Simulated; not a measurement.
## Pd(100) / 1 layer Pt(100) / Pd(100): conductance against the smearing width

Aim: how far does the smearing width move the conductance of Pd(100) / 1 layer Pt(100) / Pd(100), and what does each rung cost?

Program: an electronic-structure code. Level of theory: plane-wave DFT, PBE, PAW files; ballistic transport by layer matching (Landauer), zero bias. Results are calculated unless marked as measured.

Most raw output is cut from this account.

### 1. The starting structure

The cell holds 10 atoms: 9 Pd and 1 Pt. Cell: a = 2.751 Å, b = 2.751 Å, c = 19.497 Å, α = 90.0°, β = 90.0°, γ = 90.0°. It derives from Pd and Pt. Regions: lead, 9 atoms (9 Pd); films, 1 atom (1 Pt). The structure is stacked along c, and the current runs across the ab planes.

### 2. Rung 1

This rung of a ladder sets the smearing width to 0.4 eV, coarser than advised. Energies from -0.27 to 0.27 eV in steps of 0.036 eV cover the slope of the Fermi function at 300 K, so the program can form a conductance.

input.yaml reads:

```yaml
crystal:
  lattice:
    - [2.7505039575, 0.0, 0.0]
    - [0.0, 2.7505039575, 0.0]
    - [0.0, 0.0, 19.4973959618]
  atoms:
    - { symbol: Pd, position: [0.0, 0.0, 0.0498758912] }
    - { symbol: Pd, position: [0.5, 0.5, 0.1496276737] }
    - { symbol: Pd, position: [0.0, 0.0, 0.2493794561] }
    - { symbol: Pd, position: [0.5, 0.5, 0.3491312385] }
    - { symbol: Pt, position: [0.0, 0.0, 0.4501241088] }
    - { symbol: Pd, position: [0.5, 0.5, 0.551116979] }
    - { symbol: Pd, position: [0.0, 0.0, 0.6508687615] }
    - { symbol: Pd, position: [0.5, 0.5, 0.7506205439] }
    - { symbol: Pd, position: [0.0, 0.0, 0.8503723263] }
    - { symbol: Pd, position: [0.5, 0.5, 0.9501241088] }
kpoints:
  mp_grid: { grid: [11, 11, 2] }
hamiltonian:
  xc: pbe
scf:
  occupations: { method: fermi_dirac, width: 0.4 }
output:
  transmission:
    leads: [[0, 1]]
    kmesh: [18, 18]
    e_range: [-0.27, 0.27]
    de: 0.036
```

Launch:

```bash
$ dft run input.yaml --threads 4 --pin off --max-ram 8192MiB --backend cpu --events-out ev --progress --plain --runs-dir out
```

It took 33 s on 4 threads of Arm Neoverse V2, shared host; peak memory 0.9 GiB.

The run finished; it serves as a test, and its numbers are not taken as the result.

### 3. Rung 2

This rung of a ladder sets the smearing width to 0.2 eV, coarser than advised.

Edit input.yaml of step 2 so:

```diff
@@ -21,3 +21,3 @@
 scf:
-  occupations: { method: fermi_dirac, width: 0.4 }
+  occupations: { method: fermi_dirac, width: 0.2 }
 output:
```

The job ended after 36 s (4 threads; peak memory 0.87 GiB; 2.1 min of CPU time).

The run finished; it serves as a test, and its numbers are not taken as the result.

### 4. Rung 3

This rung of a ladder sets the smearing width to 0.1 eV.

Edit input.yaml of step 3 so:

```diff
@@ -21,3 +21,3 @@
 scf:
-  occupations: { method: fermi_dirac, width: 0.2 }
+  occupations: { method: fermi_dirac, width: 0.1 }
 output:
```

It took 38 s on 4 threads; peak memory 0.85 GiB.

Numbers from this step:

- free energy: -75278.8871 eV
- energy at zero smearing: -75278.5688 eV
- Fermi energy: 20.26 eV
- cell area: 7.565 Å²
- step of the lead's potential: 3.8 meV
- ballistic conductance of the lead: 1.58e15 S/m²
- estimated errors of the lead's conductance: 0, 11.2, 11.6 % (band edges, k-mesh, distance from neutral)
- lead conductance per cell: 1.540 G₀
- conductance of the junction: 1.33e15 S/m²
- junction conductance per cell: 1.294 G₀
- estimated errors of the junction's conductance: 1.7, 0.7, 10.5, 3.7, 10.6 % (energy step, band edges, k-mesh, leads' steps, distance from neutral)
- area resistance that the stack adds (contact term taken off, spin by spin): 0.1188 fΩ m²

Per spin. The transmission, zone mean by energy, zero at the Fermi level:

```csv
energy (eV),"transmission, zone mean"
-0.270,2.17
-0.234,2.17
-0.198,2.19
-0.162,1.98
-0.126,1.88
-0.090,1.63
-0.054,1.42
-0.018,1.39
0.018,1.23
0.054,1.08
0.090,1.01
0.126,0.869
0.162,0.846
0.198,0.828
0.234,0.669
0.270,0.575
```

The lead's potential steps by 3.8 meV from period to period, small in itself. The program estimates the junction's conductance to 10 % from the k-mesh, 11 % from the leads' distance from neutral and 3.7 % from their steps.

### 5. Rung 4

This rung of a ladder sets the smearing width to 0.05 eV.

Edit input.yaml of step 4 so:

```diff
@@ -21,3 +21,3 @@
 scf:
-  occupations: { method: fermi_dirac, width: 0.1 }
+  occupations: { method: fermi_dirac, width: 0.05 }
 output:
```

It took 36 s on 4 threads; peak memory 0.85 GiB.

This step gave:

| Quantity | Value |
| --- | --- |
| free energy | -75278.6296 eV |
| energy at zero smearing | -75278.5362 eV |
| Fermi energy | 20.24 eV |
| step of the lead's potential | 5.4 meV |
| ballistic conductance of the lead | 1.70e15 S/m² |
| estimated errors of the lead's conductance | 0, 11.1, 3.6 % (band edges, k-mesh, distance from neutral) |
| lead conductance per cell | 1.660 G₀ |
| conductance of the junction | 1.43e15 S/m² |
| junction conductance per cell | 1.399 G₀ |
| estimated errors of the junction's conductance | 0.1, 2.3, 10.7, 5.1, 3.5 % (energy step, band edges, k-mesh, leads' steps, distance from neutral) |
| area resistance that the stack adds (contact term taken off, spin by spin) | 0.1099 fΩ m² |

Per spin. The transmission, zone mean by energy, zero at the Fermi level:

```csv
energy (eV),"transmission, zone mean"
-0.270,2.10
-0.234,2.22
-0.198,2.21
-0.162,2.15
-0.126,1.93
-0.090,1.88
-0.054,1.63
-0.018,1.45
0.018,1.35
0.054,1.17
0.090,1.04
0.126,0.962
0.162,0.877
0.198,0.840
0.234,0.832
0.270,0.661
```

The conductance of the junction is 1.4e15 S/m², 8.1 % over the 1.3e15 S/m² of the last finished run, within the error estimates, leads' steps apart, of 11 and 11 %.

### 6. Rung 5

This rung of a ladder sets the smearing width to 0.025 eV.

Edit input.yaml of step 5 so:

```diff
@@ -21,3 +21,3 @@
 scf:
-  occupations: { method: fermi_dirac, width: 0.05 }
+  occupations: { method: fermi_dirac, width: 0.025 }
 output:
```

Wall time 39 s (4 threads); peak memory 0.86 GiB.

Numbers from this step:

```yaml
free_energy: -75278.5582 eV
energy_at_zero_smearing: -75278.5342 eV
fermi_energy: 20.23 eV
step_of_the_lead_s_potential: 6.6 meV
ballistic_conductance_of_the_lead: 1.77e15 S/m²
estimated_errors_of_the_lead_s_conductance: 0, 11.1, 0.3 % (band edges, k-mesh, distance from neutral)
lead_conductance_per_cell: 1.727 G₀
conductance_of_the_junction: 1.49e15 S/m²
junction_conductance_per_cell: 1.457 G₀
estimated_errors_of_the_junction_s_conductance: 0.5, 2.6, 10.8, 6.3, 0.3 % (energy step, band edges, k-mesh, leads' steps, distance from neutral)
area_resistance_that_the_stack_adds_contact_term_taken_off_spin_by_spin: 0.1044 fΩ m²
```

Per spin. Table of transmission, zone mean by energy, zero at the Fermi level:

```csv
energy (eV),"transmission, zone mean"
-0.270,2.15
-0.234,2.18
-0.198,2.19
-0.162,2.21
-0.126,2.01
-0.090,1.90
-0.054,1.66
-0.018,1.46
0.018,1.41
0.054,1.24
0.090,1.09
0.126,1.02
0.162,0.873
0.198,0.852
0.234,0.832
0.270,0.673
```

The conductance of the junction is 1.5e15 S/m², 4.2 % over the 1.4e15 S/m² of the last finished run, within the error estimates, leads' steps apart, of 11 and 11 %.

### 7. Cost and result by level

Times are for 4 threads of Arm Neoverse V2, shared host. The runs compared:

```csv
no.,rung (eV),conductance of the junction (S/m²),"area resistance that the stack adds (contact term taken off, spin by spin) (fΩ m²)",time,memory (GiB)
1,0.025,1.49e15,0.1044,39 s,0.86
2,0.05,1.43e15,0.1099,36 s,0.85
3,0.1,1.33e15,0.1188,38 s,0.85
```

The runs together. The transmission, zone mean by energy, zero at the Fermi level:

```csv
energy (eV),0.025,0.05,0.1
-0.270,2.15,2.10,2.17
-0.234,2.18,2.22,2.17
-0.198,2.19,2.21,2.19
-0.162,2.21,2.15,1.98
-0.126,2.01,1.93,1.88
-0.090,1.90,1.88,1.63
-0.054,1.66,1.63,1.42
-0.018,1.46,1.45,1.39
0.018,1.41,1.35,1.23
0.054,1.24,1.17,1.08
0.090,1.09,1.04,1.01
0.126,1.02,0.962,0.869
0.162,0.873,0.877,0.846
0.198,0.852,0.840,0.828
0.234,0.832,0.832,0.669
0.270,0.673,0.661,0.575
```

### 8. Outcome

* conductance, smearing width 0.1: 1.326×10¹⁵ S/m²
* conductance, smearing width 0.05: 1.433×10¹⁵ S/m²
* conductance, smearing width 0.025: 1.492×10¹⁵ S/m²

Over the ladder the conductance spans 124 %. Distance from the last rung (0.025, 39 s): 0.4: 55 % in 33 s; 0.2: 27 % in 36 s; 0.1: 11 % in 38 s; 0.05: 4.0 % in 36 s. From 0.025 on, every rung lies within 2 % of the last, so this ladder doesn't show convergence. The area resistance, a difference of two terms and so more sensitive, spans 0.104 to 0.119 fΩ m² over the rungs at advised settings. The last rung is a reference, not a proven limit, and errors from the settings that all rungs share don't show in this ladder. Spin-orbit coupling is left out, which matters for Pt. Among the rungs at advised settings, the program's error estimate for the conductance, leads' steps apart, is near 11 %. Pt(100) is compressed by 0.82 % in plane to fit Pd(100).

[Logs are printed without paths, hosts, clocks, repeated set-up lines and the standing remarks that a program may print on its own settings, such as how far it seeks lower states.]

[Hosts, paths, dates, database ids (printed as entryN), source tags and the programs' standing remarks are cut or masked in the printed files.]
